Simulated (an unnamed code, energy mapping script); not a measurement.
# EuS in the rock-salt structure: exchange couplings from total energies, part 2 of 2

How strongly do the moments of EuS in the rock-salt structure couple under PBE+U (6 eV)? The plan is to run several orders and fit a Heisenberg model.

PBE with U = 6 eV on Eu f, ortho-atomic projectors; plane waves, U on orthogonalised atomic orbitals unless named otherwise, collinear spin, no spin–orbit coupling.

So far. Step 4 (Order 1: parallel, cell A of 4 atoms): The run ends ferromagnetic.

**5. Compensated +− start in cell A (4 atoms)**

This order reverses 8 of the 12 neighbours at 4.23 Å and 0 of the 6 neighbours at 5.98 Å, counted for an average magnetic atom.

The input, input.yaml:

```yaml
crystal:
  lattice:
    - [0.0, -2.991571487, -2.991571487]
    - [0.0, 2.991571487, -2.991571487]
    - [5.983142974, 0.0, 0.0]
  atoms:
    - { symbol: Eu, position: [0.5, 0.5, 0.5], spin: 7.0 }
    - { symbol: Eu, position: [0.0, 0.0, 0.0], spin: -7.0 }
    - { symbol: S, position: [0.5, 0.5, 0.0] }
    - { symbol: S, position: [0.0, 0.0, 0.5] }
magnetization:
  spin_polarized: true
kpoints:
  mp_grid: { grid: [4, 4, 3] }
hamiltonian:
  xc: pbe
  hubbard:
    sites:
      - { species: Eu, l: f, u_eff: 6.0 }
      - { site: 0, l: f, u_eff: 6.0, starting_ns: [{ spin: up, occupation_matrix: eu1_major }, { spin: down, occupation_matrix: eu1_minor }] }
      - { site: 1, l: f, u_eff: 6.0, starting_ns: [{ spin: up, occupation_matrix: eu1_minor }, { spin: down, occupation_matrix: eu1_major }] }
    projectors: ortho-atomic
    occupation_matrices:
      eu1_major:
        matrix:
          - [0.992, 0.0, 0.0, 0.0, 0.0, 0.0, 0.0]
          - [0.0, 0.994, 0.0, 0.0, 0.0, 0.001, 0.0]
          - [0.0, 0.0, 0.994, 0.0, 0.0, 0.0, -0.001]
          - [0.0, 0.0, 0.0, 0.995, 0.0, 0.0, 0.0]
          - [0.0, 0.0, 0.0, 0.0, 0.995, 0.0, 0.0]
          - [0.0, 0.001, 0.0, 0.0, 0.0, 0.993, 0.0]
          - [0.0, 0.0, -0.001, 0.0, 0.0, 0.0, 0.993]
      eu1_minor:
        matrix:
          - [0.003, 0.0, 0.0, 0.0, 0.0, 0.0, 0.0]
          - [0.0, 0.002, 0.0, 0.0, 0.0, -0.001, 0.0]
          - [0.0, 0.0, 0.002, 0.0, 0.0, 0.0, 0.001]
          - [0.0, 0.0, 0.0, 0.001, 0.0, 0.0, 0.0]
          - [0.0, 0.0, 0.0, 0.0, 0.001, 0.0, 0.0]
          - [0.0, -0.001, 0.0, 0.0, 0.0, 0.002, 0.0]
          - [0.0, 0.0, 0.001, 0.0, 0.0, 0.0, 0.002]
scf:
  occupations: { method: fermi_dirac, width: 0.05 }
output:
  eigenvalues: true
  write_density: true
  write_potential: true
  elf: true
  volumetric_format: npy
```

Command:

```
$ dft run input.yaml --threads 4 --pin off --max-ram 8192MiB --backend cpu --events-out ev --progress --plain --runs-dir out
```

Numbers of over 12 decimals in the logs are rounded to 6 here.

Log:

```text
[...]
Crystal: 4 atoms, lattice volume = 107.092 Å³
Basis set: ecut = 420 eV, 2071 PW (Γ)
Bands: 36, of which v1, the nominal top of the filled ones, is band 23 counted from 1 (22 counted from 0)
Symmetry: 8 space group operations
k-points: 14 of 48
[...]
Starting moments: Σ|m| = 14 μB on 2 of 4 sites
[...]
SCF iter   1: F=—  HF=-19341.770601 eV  |F-HF|=—  |Δ(HF+E_count)|=         —  Δρ=2.50e-1 (↑2.50e-1 ↓2.50e-1)  dr2=6.25e0  dr2_m=6.00e1  M=0.000 μB ∫|m|=14.347 μB  β_m=1.00  ethr=3.10e-3  ⟨swp⟩=5.9  Hψ=2103  notcnv=0
[...]
SCF iter  16: F=-19345.103316 eV  HF=-19345.103316 eV  |F-HF|=5.60e-10  |Δ(HF+E_count)|=   2.49e-7  Δρ=9.07e-7 (↑9.07e-7 ↓9.07e-7)  dr2=1.14e-9  dr2_m=5.20e-10  M=0.000 μB ∫|m|=14.100 μB  ethr=2.17e-10  ⟨swp⟩=15.3  Hψ=3300  notcnv=0
SCF 1 converged in 16 iterations: F = -19345.103316 eV  dr2 = 1.14e-9
[...]
SCF converged after 16 iterations
Magnetization: 0.0000 μB (23.0000 up, 23.0000 down)
Absolute magnetization: 14.0996 μB (∫|ρ↑−ρ↓|, with the PAW one-centre terms)
[...]
Per-site moments (μB) at R_I (Å): [(6.873321, 1.234023), (-6.873321, 1.234023), (0.021169, 1.234023), (-0.021169, 1.234023)]
Free energy (F): -19345.103316 eV
[...]
Internal energy: -19345.103315 eV  (E = F + TS)
E sigma→0 (E₀):  -19345.103315 eV
Entropy (-TS):   -0.000002 eV (-0.000 meV/atom)
Fermi energy:    9.222653 eV
[...]
--- Specified on-site occupations, and those of the state reported ---
  electrons in the specified blocks: 13.9380 specified, 13.9432 found
[...]
--- Band table (eV; the first three rows and the last of 28) ---
  k-point 0 ↑: bands = [... 19 lower, 8.0971, 8.5353, 8.6504, 8.6504, 9.7865, 11.2956, 11.7507, 11.7507, ... 9 higher]
  k-point 1 ↑: bands = [... 19 lower, 7.9652, 8.0812, 8.5573, 8.5573, 10.1167, 11.2181, 12.0450, 12.7516, ... 9 higher]
  k-point 2 ↑: bands = [... 19 lower, 8.0365, 8.1083, 8.1917, 8.2870, 11.2022, 11.8463, 12.1734, 12.3150, ... 9 higher]
  k-point 13 ↓: bands = [... 19 lower, 7.9897, 7.9897, 8.0012, 8.1128, 11.1446, 11.1446, 13.8177, 13.8251, ... 9 higher]
Occupation matrices written to <dir>
```

The job ended after 2.4 s (4 threads of Arm Neoverse V1, shared host; peak memory 0.47 GiB; 8.4 s of CPU time).

Spin moment in the sphere by atom:

| atom | spin moment in the sphere (μB) |
| --- | --- |
| Eu1 | 6.87 |
| Eu2 | -6.87 |
| S3 | 0.02 |
| S4 | -0.02 |

The run ends antiferromagnetic, 6.09 meV a magnetic atom above the parallel order of its cell.

Spin density in the ac plane of the conventional cell at fractional y = 0.000, with atoms of Eu and S within 0.2 Å of it.

Ten even steps from '0' (-14 e/Å³) to '9' (15 e/Å³), each cell a mean:
```
13444444444444442
44444444444444444
44444444444444444
44444444444444444
44444444444444444
44444444544444444
44444445555444444
44444456875444444
44444456985544444
44444455665444444
44444445554444444
44444444444444444
44444444444444444
44444444444444444
44444444444444444
34444444444444443
03444444444444441
```
Columns run along a (6.0 Å), rows up along c (6.0 Å), edges of the conventional cell, whose origin can differ from the input's. Atoms in or near the plane, at fractional coordinates: Eu at (0.50, 0.50), Eu at (0.00, 0.00), S at (0.00, 0.50), S at (0.50, 0.00).

ELF in the ac plane of the conventional cell at fractional y = 0.000, with atoms of Eu and S within 0.2 Å of it. It is the smooth field of the valence electrons, not physical close to the nuclei.

Ten even steps from '0' (0.05) to '9' (0.85), each cell a mean:
```
37832797249941685
88611799899940378
65201589999720136
11000234544310001
44310001110001244
99851025653003799
89971168887304999
27972387358515994
06972386038615982
68972278678514997
99961047886203899
87630002331002577
22100012221100112
32000367777510013
87401699999830268
78722798679941587
06832895028941683
```
Columns run along a (6.0 Å), rows up along c (6.0 Å), edges of the conventional cell, whose origin can differ from the input's. Atoms in or near the plane, at fractional coordinates: Eu at (0.50, 0.50), Eu at (0.00, 0.00), S at (0.00, 0.50), S at (0.50, 0.00).

**6. Run 3 (parallel; cell B, 4 atoms)**

The parallel order again, as the reference for this cell.

This run holds the same structure in another cell (c 5.983 → 7.328 Å, α 90.0 → 73.2°, β 90.0 → 73.2°, γ 90.0 → 60.0°).

Edit input.yaml of step 5 so:

```diff
@@ -3,9 +3,9 @@
     - [0.0, -2.991571487, -2.991571487]
-    - [0.0, 2.991571487, -2.991571487]
-    - [5.983142974, 0.0, 0.0]
+    - [-2.991571487, 0.0, -2.991571487]
+    - [2.991571487, 2.991571487, -5.983142974]
   atoms:
     - { symbol: Eu, position: [0.5, 0.5, 0.5], spin: 7.0 }
-    - { symbol: Eu, position: [0.0, 0.0, 0.0], spin: -7.0 }
-    - { symbol: S, position: [0.5, 0.5, 0.0] }
-    - { symbol: S, position: [0.0, 0.0, 0.5] }
+    - { symbol: Eu, position: [0.0, 0.0, 0.0], spin: 7.0 }
+    - { symbol: S, position: [0.75, 0.75, 0.75] }
+    - { symbol: S, position: [0.25, 0.25, 0.25] }
 magnetization:
@@ -13,3 +13,3 @@
 kpoints:
-  mp_grid: { grid: [4, 4, 3] }
+  mp_grid: { grid: [5, 5, 5] }
 hamiltonian:
@@ -20,3 +20,3 @@
       - { site: 0, l: f, u_eff: 6.0, starting_ns: [{ spin: up, occupation_matrix: eu1_major }, { spin: down, occupation_matrix: eu1_minor }] }
-      - { site: 1, l: f, u_eff: 6.0, starting_ns: [{ spin: up, occupation_matrix: eu1_minor }, { spin: down, occupation_matrix: eu1_major }] }
+      - { site: 1, l: f, u_eff: 6.0, starting_ns: [{ spin: up, occupation_matrix: eu1_major }, { spin: down, occupation_matrix: eu1_minor }] }
     projectors: ortho-atomic
@@ -45,5 +45 @@
   eigenvalues: true
-  write_density: true
-  write_potential: true
-  elf: true
-  volumetric_format: npy
```

Log:

```text
[...]
Crystal: 4 atoms, lattice volume = 107.092 Å³
Basis set: ecut = 420 eV, 2093 PW (Γ)
Bands: 36, of which v1, the nominal top of the filled ones, is band 23 counted from 1 (22 counted from 0)
Symmetry: 8 space group operations
k-points: 39 of 125
[...]
Starting moments: Σ|m| = 14 μB on 2 of 4 sites
[...]
k-point 0 ↑: bands = [... 19 lower, 7.8172, 7.9199, 7.9199, 7.9531, 7.9543, 7.9550, 7.9550, 7.9593, ... 9 higher]
  k-point 1 ↑: bands = [... 19 lower, 7.8306, 7.9399, 7.9399, 7.9547, 7.9588, 7.9605, 7.9605, 7.9701, ... 9 higher]
  k-point 2 ↑: bands = [... 19 lower, 7.8629, 7.9035, 7.9035, 7.9560, 7.9575, 8.0500, 8.1003, 8.1003, ... 9 higher]
  k-point 38 ↓: bands = [... 19 lower, 13.6358, 14.4764, 14.7062, 15.1196, 15.8569, 15.8833, 16.2982, 16.9946, ... 9 higher]
Occupation matrices written to <dir>
[key lines of the parts left out:]
SCF converged after 12 iterations
Magnetization: 14.0000 μB (30.0000 up, 16.0000 down)
Free energy (F): -19345.130264 eV
Fermi energy:    9.267764 eV
```

It took 10 s on 4 threads; peak memory 0.6 GiB; 34 s of CPU time.

The run ends ferromagnetic. For each magnetic atom its energy differs from the parallel run of the first cell by -7.38 meV, an error that one common reference would have brought in.

**7. Compensated +− start in cell B (4 atoms)**

This order reverses 6 of the 12 neighbours at 4.23 Å and 6 of the 6 neighbours at 5.98 Å, counted for an average magnetic atom.

Edit input.yaml of step 6 so:

```diff
@@ -7,3 +7,3 @@
     - { symbol: Eu, position: [0.5, 0.5, 0.5], spin: 7.0 }
-    - { symbol: Eu, position: [0.0, 0.0, 0.0], spin: 7.0 }
+    - { symbol: Eu, position: [0.0, 0.0, 0.0], spin: -7.0 }
     - { symbol: S, position: [0.75, 0.75, 0.75] }
@@ -20,3 +20,3 @@
       - { site: 0, l: f, u_eff: 6.0, starting_ns: [{ spin: up, occupation_matrix: eu1_major }, { spin: down, occupation_matrix: eu1_minor }] }
-      - { site: 1, l: f, u_eff: 6.0, starting_ns: [{ spin: up, occupation_matrix: eu1_major }, { spin: down, occupation_matrix: eu1_minor }] }
+      - { site: 1, l: f, u_eff: 6.0, starting_ns: [{ spin: up, occupation_matrix: eu1_minor }, { spin: down, occupation_matrix: eu1_major }] }
     projectors: ortho-atomic
```

Log:

```text
[...]
Crystal: 4 atoms, lattice volume = 107.092 Å³
Basis set: ecut = 420 eV, 2093 PW (Γ)
Bands: 36, of which v1, the nominal top of the filled ones, is band 23 counted from 1 (22 counted from 0)
Symmetry: 4 space group operations
k-points: 39 of 125
[...]
Starting moments: Σ|m| = 14 μB on 2 of 4 sites
[...]
k-point 1 ↑: bands = [... 19 lower, 7.9772, 8.3509, 8.4405, 8.4405, 11.6176, 11.9011, 11.9011, 11.9204, ... 9 higher]
  k-point 2 ↑: bands = [... 19 lower, 7.9772, 8.1848, 8.2859, 8.2859, 11.7021, 12.2937, 12.2937, 12.3009, ... 9 higher]
  k-point 38 ↓: bands = [... 19 lower, 7.9441, 7.9474, 8.0118, 8.0248, 11.6790, 12.6901, 12.9560, 13.3182, ... 9 higher]
Occupation matrices written to <dir>
[key lines of the parts left out:]
SCF converged after 12 iterations
Magnetization: 0.0000 μB (23.0000 up, 23.0000 down)
Free energy (F): -19345.123281 eV
Fermi energy:    9.231245 eV
```

It took 4.3 s on 4 threads; peak memory 0.59 GiB; 16 s of CPU time.

The run ends antiferromagnetic, 3.49 meV a magnetic atom above the parallel order of its cell.

**8. From energies to couplings**

Each energy difference is a sum of couplings weighted by the pairs that the order reverses. A few near shells are fitted to the differences by least squares. Energies are those extrapolated to zero occupation width, not the free energies F.

The orders that converged (zero: parallel moments in the same cell):

| order | atoms | energy (meV a magnetic atom) | moments (μB) | moments kept as typed | opposed neighbours at 4.23, 5.98 Å |
| --- | --- | --- | --- | --- | --- |
| parallel in cell A | 4 | 0.00 | 6.88 | yes | 0, 0 |
| compensated +− in cell A | 4 | 6.09 | 6.87 | yes | 8, 0 |
| parallel in cell B | 4 | 0.00 | 6.88 | yes | 0, 0 |
| compensated +− in cell B | 4 | 3.49 | 6.88 | yes | 6, 6 |

The Heisenberg fit (each pair counts twice, positive J is ferromagnetic):

| pair | distance (Å) | neighbours | J (meV) |
| --- | --- | --- | --- |
| Eu–Eu | 4.23 | 12 | 0.381 |
| Eu–Eu | 5.98 | 6 | -0.0899 |

These orders cannot tell some unfitted shells from fitted ones: the value at 4.23 Å holds J(4.23) + 2 J(7.33); other unfitted shells add to the values wholly or in part. No temperature is drawn.

Limits of this fit: the parallel runs differ by 7.4 meV between cells, so mesh or basis is not converged.

**9. Results**

```
lowest order tried                                              : parallel
largest fitted value (a combination of shells), Eu–Eu at 4.23 Å : 0.381 meV
```

What this shows: Of the orders tried, EuS in the rock-salt structure prefers parallel moments under PBE+U (6 eV). Orders that were not tried, spirals among them, may lie lower. The largest fitted value is 0.38 meV, at 4.23 Å. It is a combination of shells that these orders cannot split, so neither its size nor its sign can be laid on that pair alone. The orders also reverse pairs at 7.33 Å, which are not fitted, so the fitted values hold their part too. No fitted order reverses the pairs at 8.46 Å, so their coupling is unknown and is set to zero in the model. 2 energy differences fix 2 couplings with none to spare, so the fit tests nothing. Moments change by under 0.1 % against the parallel run of the same cell, so their size stays put. With a near shell that the orders cannot separate, no temperature is given. The fit is in doubt: the parallel runs differ by 7.4 meV between cells, so mesh or basis is not converged. The couplings are then rough, the small ones most of all. The cell was built from a prototype and relaxed; a distortion that needs a larger cell, or another structure that the compound may prefer, is not captured.

[Logs and program files are shortened in this print: banners, set-up blocks, solver, clock and traceback lines can be left out without a mark of their own.]

[Logs are printed without paths, hosts, clocks, repeated set-up lines and the standing remarks that a program may print on its own settings, such as how far it seeks lower states.]

[Hosts, paths, dates, database ids (printed as entryN), source tags and the programs' standing remarks are cut or masked in the printed files.]

[Where a cell is said to come from a database of computed structures, the database is the Materials Project.]
